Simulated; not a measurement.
Records of electronic-structure calculations.

## Se chain started as a zigzag under tension and compression

The cell holds 2 atoms: 2 Se. Cell: a = 9.000 Å, b = 7.500 Å, c = 5.380 Å, α = 90.0°, β = 90.0°, γ = 90.0°. Vacuum lies along a and b. The structure's axis is c.

| Quantity | Value |
| --- | --- |
| method | DFT PBE, plane waves, PAW; relaxation at a fixed period (and 3 further levels or steps) |
| program | unnamed code |
| settings of one run | stretch 1.3, cutoff 420 eV, 1×1×15 k-mesh, Fermi-Dirac occupations, smearing width 0.05 eV, collinear spin, starting moments 0.3 0.3 μB |
| cost | 20 runs, 8 min in all on 4 threads of Arm Neoverse V2, shared host (the runs of this entry) |
| notes | In doubt: warnings of the run leave room for a lower electronic state (in some of the runs), so energies may not be the lowest and differences between runs may mislead. Values taken over the cell’s volume include its vacuum. The program’s warnings: earlier solves read negative, negative dielectric reading and seeded moment not kept. No search over magnetic orders was made; another may lie lower. |
| relaxed cell length | 4.138 Å |
| conductance at period × 0.88 | 1.52 G₀ |
| conductance at period × 1.0 | 2.00 G₀ |
| conductance at period × 1.13 | 2.02 G₀ |
| conductance at period × 1.3 | 3.00 G₀ |
| absolute moment at period × 0.88 | 0.373 μB |
| absolute moment at period × 1.0 | 0 μB |
| absolute moment at period × 1.3 | 0 μB |

The conductance goes from 1.52 G₀ at the shortest period to 3.00 G₀ at the longest, while the magnetic state changes too. At the relaxed period it forms two rows 1.18 Å apart, with 2.38 Å between atoms of unlike rows and 4.14 Å along a row: a zigzag.

[Hosts, paths, dates, database ids (printed as entryN), source tags and the programs' standing remarks are cut or masked in the printed files.]
